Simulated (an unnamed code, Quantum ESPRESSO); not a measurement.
# TiOs in the Bh ordering: electron–phonon coupling with Quantum ESPRESSO, part 2 of 4

Each step names its level of theory.

So far. Step 2 (Relaxing tightly for phonons): The largest force is now zero by symmetry and the largest stress component 0.0043 GPa. Step 3 (Second program, ground state): With these potentials, mesh and smearing the cell is at -0.13 GPa. The relaxed cell has a = 2.855, c = 4.083 Å (conventional setting).

The structure was built from a prototype and need not be the compound's stable phase.

### 4. Phonons and couplings with ph.x: Gaussian smearing of 0.2 eV

Level of this step: DFT LDA, scalar-relativistic, plane waves, GBRV ultrasoft pseudopotentials (Quantum ESPRESSO).

ph.x gives each mode's frequency and linewidth; λ of a mode follows from Gaussian double-delta sums over the k mesh, here at four widths.

ph.in

```
phonons and couplings
&inputph
   prefix = 'x'
   outdir = './tmp'
   tr2_ph = 1.0d-15
   fildyn = 'x.dyn'
   fildvscf = 'dvscf'
   ldisp = .true.
   nq1 = 2
   nq2 = 2
   nq3 = 2
   electron_phonon = 'simple'
   el_ph_ngauss = 0
   el_ph_sigma = 0.00734986
   el_ph_nsigma = 4
   alpha_mix(1) = 0.5
   amass(1) = 190.23
   amass(2) = 47.867
/
```

The run is started by

```bash
$ OMP_NUM_THREADS=1 mpirun -n 4 ph.x -nk 4 -in ph.in > ph.x.log
```

Output:

```text
[banner, memory and clock lines left out]
Program PHONON v.7.5

     ./tmp/x.save/

     IMPORTANT: XC functional enforced from input :
     Exchange-correlation= PZ
                           (   1   1   0   0   0   0   0)
     Any further DFT definition will be discarded
     Please, verify this is what you really want

     G-vector sticks info

     Check: negative core charge=   -0.000008

     negative rho (up, down):  1.591E-01 0.000E+00
     Reading collected, re-writing distributed wavefunctions in ./tmp/

     Dynamical matrices for ( 2, 2, 2)  uniform grid of q-points
     (   4 q-points):
       N         xq(1)         xq(2)         xq(3)
       1   0.000000000   0.000000000   0.000000000
       2   0.000000000   0.000000000  -0.349643090
       3   0.000000000  -0.577350269   0.000000000
       4   0.000000000  -0.577350269  -0.349643090

     Number and degeneracy of irreps per q-point
       N         xq(1)         xq(2)         xq(3)   N irreps
       1   0.000000000   0.000000000   0.000000000       4
        2   2   1   1
       2   0.000000000   0.000000000  -0.349643090       4
        1   1   2   2
       3   0.000000000  -0.577350269   0.000000000       6
     No degeneracy
       4   0.000000000  -0.577350269  -0.349643090       6
     No degeneracy

     Saving dvscf to file. Distribute only q points, not irreducible representations.

     Calculation of q =    0.0000000   0.0000000   0.0000000

     phonons and couplings

     bravais-lattice index     =            4
     lattice parameter (alat)  =       5.3958  a.u.
     unit-cell volume          =     194.5557 (a.u.)^3
     number of atoms/cell      =            2
     number of atomic types    =            2
     kinetic-energy cut-off    =      45.0000  Ry
     charge density cut-off    =     360.0000  Ry
     convergence threshold     =      1.0E-15
     beta                      =       0.5000
     number of iterations used =            4
     Exchange-correlation= PZ
                           (   1   1   0   0   0   0   0)

     celldm(1)=    5.39580  celldm(2)=    0.00000  celldm(3)=    1.43003
     celldm(4)=    0.00000  celldm(5)=    0.00000  celldm(6)=    0.00000

     crystal axes: (cart. coord. in units of alat)
               a(1) = (  1.0000  0.0000  0.0000 )
               a(2) = ( -0.5000  0.8660  0.0000 )
               a(3) = (  0.0000  0.0000  1.4300 )

     reciprocal axes: (cart. coord. in units 2 pi/alat)
               b(1) = (  1.0000  0.5774 -0.0000 )
               b(2) = (  0.0000  1.1547  0.0000 )
               b(3) = (  0.0000 -0.0000  0.6993 )

     Atoms inside the unit cell:

     Cartesian axes

     site n.  atom      mass           positions (alat units)
        1  Os    190.2300   tau(    1) = (   -0.00000    0.57735    0.35751  )
        2  Ti     47.8670   tau(    2) = (    0.50000    0.28868    1.07252  )

     Computing dynamical matrix for
                    q = (   0.0000000   0.0000000   0.0000000 )

     13 Sym.Ops. (with q -> -q+G )

     G cutoff =  265.4942  (  22487 G-vectors)     FFT grid: ( 36, 36, 48)
     G cutoff =  132.7471  (   7929 G-vectors)  smooth grid: ( 24, 24, 36)

     number of k points=    40  Gaussian smearing, width (Ry)=  0.0147

     PseudoPot. # 1 for Os read from file:
     ./pseudo/Os.upf
     Pseudo is Ultrasoft + core correction, Zval = 16.0
     Using radial grid of  983 points,  8 beta functions with:
                l(1) =   0
                l(2) =   0
                l(3) =   1
                l(4) =   1
                l(5) =   2
                l(6) =   2
                l(7) =   3
                l(8) =   3
     Q(r) pseudized with  8 coefficients,  rinner =    1.150   1.150   1.150
                                                       1.150   1.150   1.150
                                                       1.150

     PseudoPot. # 2 for Ti read from file:
     ./pseudo/Ti.upf
     Pseudo is Ultrasoft + core correction, Zval = 12.0
     Using radial grid of  851 points,  6 beta functions with:
                l(1) =   0
                l(2) =   0
                l(3) =   1
                l(4) =   1
                l(5) =   2
                l(6) =   2
     Q(r) pseudized with  6 coefficients,  rinner =    1.000   1.000   1.000
                                                       1.000   1.000

     Mode symmetry, D_3h (-62m) point group:

     Atomic displacements:
     There are    4 irreducible representations

     Representation     1      2 modes -  To be done

     Representation     2      2 modes -  To be done

     Representation     3      1 modes -  To be done

     Representation     4      1 modes -  To be done

     Alpha used in Ewald sum =   2.8000

     negative rho (up, down):  1.591E-01 0.000E+00

     Representation #   1 modes #   1   2

     Self-consistent Calculation

     Pert. #  1: Fermi energy shift (Ry) =    -6.4329E-18     0.0000E+00
     Pert. #  2: Fermi energy shift (Ry) =    -3.4333E-18     0.0000E+00

      thresh= 1.000E-02 alpha_mix =  0.500 |ddv_scf|^2 =  4.249E-06

     Pert. #  1: Fermi energy shift (Ry) =    -3.9754E-18     0.0000E+00
     Pert. #  2: Fermi energy shift (Ry) =    -1.0119E-18    -2.4489E-40

      thresh= 2.061E-04 alpha_mix =  0.500 |ddv_scf|^2 =  7.880E-08

     Pert. #  1: Fermi energy shift (Ry) =     7.2280E-19     0.0000E+00
     Pert. #  2: Fermi energy shift (Ry) =    -1.6263E-18     0.0000E+00

      thresh= 2.807E-05 alpha_mix =  0.500 |ddv_scf|^2 =  2.984E-09

     Pert. #  1: Fermi energy shift (Ry) =    -5.7824E-19     0.0000E+00
     Pert. #  2: Fermi energy shift (Ry) =    -1.5902E-18     0.0000E+00

      thresh= 5.463E-06 alpha_mix =  0.500 |ddv_scf|^2 =  4.469E-11

     Pert. #  1: Fermi energy shift (Ry) =     7.2280E-19     0.0000E+00
     Pert. #  2: Fermi energy shift (Ry) =    -1.7709E-18     0.0000E+00

      thresh= 6.685E-07 alpha_mix =  0.500 |ddv_scf|^2 =  2.240E-12

     Pert. #  1: Fermi energy shift (Ry) =    -2.0961E-18     0.0000E+00
     Pert. #  2: Fermi energy shift (Ry) =    -1.0119E-18     0.0000E+00

      thresh= 1.497E-07 alpha_mix =  0.500 |ddv_scf|^2 =  2.181E-14

     Pert. #  1: Fermi energy shift (Ry) =    -2.6021E-18     0.0000E+00
     Pert. #  2: Fermi energy shift (Ry) =    -1.4456E-18     0.0000E+00

      thresh= 1.477E-08 alpha_mix =  0.500 |ddv_scf|^2 =  2.081E-15

     Pert. #  1: Fermi energy shift (Ry) =    -3.3972E-18     0.0000E+00
     Pert. #  2: Fermi energy shift (Ry) =    -1.3372E-18     0.0000E+00

      thresh= 4.561E-09 alpha_mix =  0.500 |ddv_scf|^2 =  6.582E-17

     End of self-consistent calculation

     Convergence has been achieved

     Representation #   2 modes #   3   4

[...]
atomic species   valence    mass     pseudopotential
     Os               16.00   190.23000     Os( 1.00)
     Ti               12.00    47.86700     Ti( 1.00)

     12 Sym. Ops. (no inversion) found

   Cartesian axes

     site n.     atom                  positions (alat units)
         1        Os     tau(   1) = (  -0.0000000   0.5773503   0.3575074  )
         2        Ti     tau(   2) = (   0.5000000   0.2886751   1.0725223  )

     number of k points=   168  Gaussian smearing, width (Ry)=  0.0147

     Number of k-points >= 100: set verbosity='high' to print them.

     Dense  grid:    22487 G-vectors     FFT dimensions: (  36,  36,  48)

     Smooth grid:     7929 G-vectors     FFT dimensions: (  24,  24,  36)

     Check: negative core charge=   -0.000008

     The potential is recalculated from file :
     ./tmp/_ph0/x.q_4/x.save/charge-density

     negative rho (up, down):  1.591E-01 0.000E+00
     Starting wfcs are   23 atomic +    1 random wfcs

     Band Structure Calculation
     Davidson diagonalization with overlap

     ethr =  3.57E-11,  avg # of iterations = 13.1

     End of band structure calculation

     Number of k-points >= 100: set verbosity='high' to print the bands.

     the Fermi energy is    20.5918 ev

     Writing config to output data dir ./tmp/_ph0/x.q_4/x.save/ :
     XML data file

     phonons and couplings

     bravais-lattice index     =            4
     lattice parameter (alat)  =       5.3958  a.u.
     unit-cell volume          =     194.5557 (a.u.)^3
     number of atoms/cell      =            2
     number of atomic types    =            2
     kinetic-energy cut-off    =      45.0000  Ry
     charge density cut-off    =     360.0000  Ry
     convergence threshold     =      1.0E-15
     beta                      =       0.5000
     number of iterations used =            4
     Exchange-correlation= PZ
                           (   1   1   0   0   0   0   0)

     celldm(1)=    5.39580  celldm(2)=    0.00000  celldm(3)=    1.43003
     celldm(4)=    0.00000  celldm(5)=    0.00000  celldm(6)=    0.00000

     crystal axes: (cart. coord. in units of alat)
               a(1) = (  1.0000  0.0000  0.0000 )
               a(2) = ( -0.5000  0.8660  0.0000 )
               a(3) = (  0.0000  0.0000  1.4300 )

     reciprocal axes: (cart. coord. in units 2 pi/alat)
               b(1) = (  1.0000  0.5774 -0.0000 )
               b(2) = (  0.0000  1.1547  0.0000 )
               b(3) = (  0.0000 -0.0000  0.6993 )

     Atoms inside the unit cell:

     Cartesian axes

     site n.  atom      mass           positions (alat units)
        1  Os    190.2300   tau(    1) = (   -0.00000    0.57735    0.35751  )
        2  Ti     47.8670   tau(    2) = (    0.50000    0.28868    1.07252  )

     Computing dynamical matrix for
                    q = (   0.0000000  -0.5773503  -0.3496431 )

      5 Sym.Ops. (with q -> -q+G )

     G cutoff =  265.4942  (  22487 G-vectors)     FFT grid: ( 36, 36, 48)
     G cutoff =  132.7471  (   7929 G-vectors)  smooth grid: ( 24, 24, 36)

     number of k points=   168  Gaussian smearing, width (Ry)=  0.0147

     PseudoPot. # 1 for Os read from file:
     ./pseudo/Os.upf
     Pseudo is Ultrasoft + core correction, Zval = 16.0
     Using radial grid of  983 points,  8 beta functions with:
[...]
l(7) =   3
                l(8) =   3
     Q(r) pseudized with  8 coefficients,  rinner =    1.150   1.150   1.150
                                                       1.150   1.150   1.150
                                                       1.150

     PseudoPot. # 2 for Ti read from file:
     ./pseudo/Ti.upf
     Pseudo is Ultrasoft + core correction, Zval = 12.0
     Using radial grid of  851 points,  6 beta functions with:
                l(1) =   0
                l(2) =   0
                l(3) =   1
                l(4) =   1
                l(5) =   2
                l(6) =   2
     Q(r) pseudized with  6 coefficients,  rinner =    1.000   1.000   1.000
                                                       1.000   1.000

     Atomic displacements:
     There are    6 irreducible representations

     Representation     1      1 modes -  To be done

     Representation     2      1 modes -  To be done

     Representation     3      1 modes -  To be done

     Representation     4      1 modes -  To be done

     Representation     5      1 modes -  To be done

     Representation     6      1 modes -  To be done

     Alpha used in Ewald sum =   2.8000

     negative rho (up, down):  1.591E-01 0.000E+00

     Representation #   1 mode #   1

     Self-consistent Calculation

[...]
End of self-consistent calculation

     Convergence has been achieved

     Representation #   2 mode #   2

     Self-consistent Calculation

[...]
End of self-consistent calculation

     Convergence has been achieved

     Representation #   3 mode #   3

     Self-consistent Calculation

[...]
End of self-consistent calculation

     Convergence has been achieved

     Representation #   4 mode #   4

     Self-consistent Calculation

[...]
End of self-consistent calculation

     Convergence has been achieved

     Representation #   5 mode #   5

     Self-consistent Calculation

[...]
End of self-consistent calculation

     Convergence has been achieved

     Representation #   6 mode #   6

     Self-consistent Calculation

[...]
thresh= 8.315E-04 alpha_mix =  0.500 |ddv_scf|^2 =  6.706E-08

      thresh= 2.590E-05 alpha_mix =  0.500 |ddv_scf|^2 =  4.826E-08

      thresh= 2.197E-05 alpha_mix =  0.500 |ddv_scf|^2 =  2.794E-09

      thresh= 5.285E-06 alpha_mix =  0.500 |ddv_scf|^2 =  6.993E-11

      thresh= 8.362E-07 alpha_mix =  0.500 |ddv_scf|^2 =  2.394E-13

      thresh= 4.893E-08 alpha_mix =  0.500 |ddv_scf|^2 =  1.559E-14

      thresh= 1.249E-08 alpha_mix =  0.500 |ddv_scf|^2 =  2.427E-15

      thresh= 4.926E-09 alpha_mix =  0.500 |ddv_scf|^2 =  3.947E-16

     End of self-consistent calculation

     Convergence has been achieved

     Number of q in the star =    3
     List of q in the star:
          1   0.000000000  -0.577350269  -0.349643090
          2   0.500000000   0.288675135   0.349643090
          3  -0.500000000   0.288675135   0.349643090

     Diagonalizing the dynamical matrix

     q = (    0.000000000  -0.577350269  -0.349643090 )

 **************************************************************************
     freq (    1) =       1.242566 [THz] =      41.447534 [cm-1]
     freq (    2) =       2.691157 [THz] =      89.767324 [cm-1]
     freq (    3) =       3.369215 [THz] =     112.384912 [cm-1]
     freq (    4) =       5.413887 [THz] =     180.587848 [cm-1]
     freq (    5) =       5.447676 [THz] =     181.714920 [cm-1]
     freq (    6) =       8.302408 [THz] =     276.938507 [cm-1]
 **************************************************************************

     Gaussian Broadening:   0.007 Ry, ngauss=   0
     DOS = 17.216289 states/spin/Ry/Unit Cell at Ef= 20.607131 eV
     double delta at Ef = 31.695923
[...]
Gaussian Broadening:   0.015 Ry, ngauss=   0
     DOS = 12.281585 states/spin/Ry/Unit Cell at Ef= 20.591803 eV
     double delta at Ef =117.486334
[...]
Gaussian Broadening:   0.022 Ry, ngauss=   0
     DOS = 12.048024 states/spin/Ry/Unit Cell at Ef= 20.574664 eV
     double delta at Ef =210.539020
[...]
lambda(    5)=  0.0814   gamma=   27.79 GHz
     lambda(    6)=  0.1072   gamma=   85.02 GHz

     Gaussian Broadening:   0.029 Ry, ngauss=   0
     DOS = 12.604230 states/spin/Ry/Unit Cell at Ef= 20.558414 eV
     double delta at Ef =287.544182
     lambda(    1)=  2.2375   gamma=   41.58 GHz
     lambda(    2)=  0.1506   gamma=   13.13 GHz
     lambda(    3)=  0.0657   gamma=    8.98 GHz
     lambda(    4)=  0.1488   gamma=   52.51 GHz
     lambda(    5)=  0.1155   gamma=   41.24 GHz
     lambda(    6)=  0.1346   gamma=  111.68 GHz
```

Hardware: 4 MPI ranks of Arm Neoverse V2, shared host.

Numbers from this step:

| Quantity | Value |
| --- | --- |
| highest frequency, solved or plainly interpolated | 331.0 cm⁻¹ |

As ph.x prints them, no sum rule imposed; at the zone centre the sum is no linewidth. Double-delta sums:

```
q1   q2   q3  star  mode  omega (meV)  lambda_q, sigma 0.1 eV  lambda_q, sigma 0.2 eV  lambda_q, sigma 0.3 eV  lambda_q, sigma 0.4 eV  half width at sigma 0.2 (meV)
 0    0    0     1     1      -0.9328                       0                       0                       0                       0                              0
 0    0    0     1     2      -0.8341                       0                       0                       0                       0                              0
 0    0    0     1     3      -0.8341                       0                       0                       0                       0                              0
 0    0    0     1     4        12.38                   3.986                    2.02                   1.161                  0.8563                         0.8772
 0    0    0     1     5        12.38                   3.986                    2.02                   1.161                  0.8563                         0.8772
 0    0    0     1     6        29.27                  0.3487                  0.2052                  0.1471                   0.127                         0.4985
 0    0  0.5     1     1       -11.26                -2.00e-4                 -0.0627                 -0.2529                 -0.3705                        0.02254
 0    0  0.5     1     2       -11.26                -2.00e-4                 -0.0627                 -0.2529                 -0.3705                        0.02254
 0    0  0.5     1     3        6.588                  0.0953                  0.2207                  0.2529                  0.2845                        0.02717
 0    0  0.5     1     4        6.588                  0.0953                  0.2207                  0.2529                  0.2845                        0.02717
 0    0  0.5     1     5        15.91                       0                  0.0089                  0.0368                  0.0549                       0.006369
 0    0  0.5     1     6        41.04                  0.0056                  0.0121                  0.0127                  0.0176                         0.0579
 0  0.5    0     3     1        8.577                  0.7758                   0.418                  0.3313                  0.2934                        0.08722
 0  0.5    0     3     2        11.02                   1.733                   1.184                  0.8663                    0.71                         0.4077
 0  0.5    0     3     3        15.26                  0.2029                  0.1655                  0.1347                  0.1458                         0.1092
 0  0.5    0     3     4        16.66                  0.9401                   0.607                  0.4438                  0.3757                         0.4777
 0  0.5    0     3     5        18.93                  0.6147                  0.2932                  0.2149                  0.2001                         0.2979
 0  0.5    0     3     6        36.14                  0.6242                  0.3434                  0.2248                  0.1786                          1.272
 0  0.5  0.5     3     1        5.139                  0.1475                  0.7192                   1.561                   2.237                        0.05385
 0  0.5  0.5     3     2        11.13                   0.013                   0.057                  0.1146                  0.1506                        0.02002
 0  0.5  0.5     3     3        13.93                 2.00e-4                  0.0122                  0.0439                  0.0657                       0.006741
 0  0.5  0.5     3     4        22.39                 6.00e-4                  0.0335                  0.1008                  0.1488                         0.0476
 0  0.5  0.5     3     5        22.53                  0.0149                  0.0481                  0.0814                  0.1155                        0.06919
 0  0.5  0.5     3     6        34.34                 7.00e-4                  0.0436                  0.1072                  0.1346                         0.1457
```

(Continued in part 3 of 4.)

[Logs are printed without paths, hosts, clocks, repeated set-up lines and the standing remarks that a program may print on its own settings, such as how far it seeks lower states.]

[Hosts, paths, dates, database ids (printed as entryN), source tags and the programs' standing remarks are cut or masked in the printed files.]
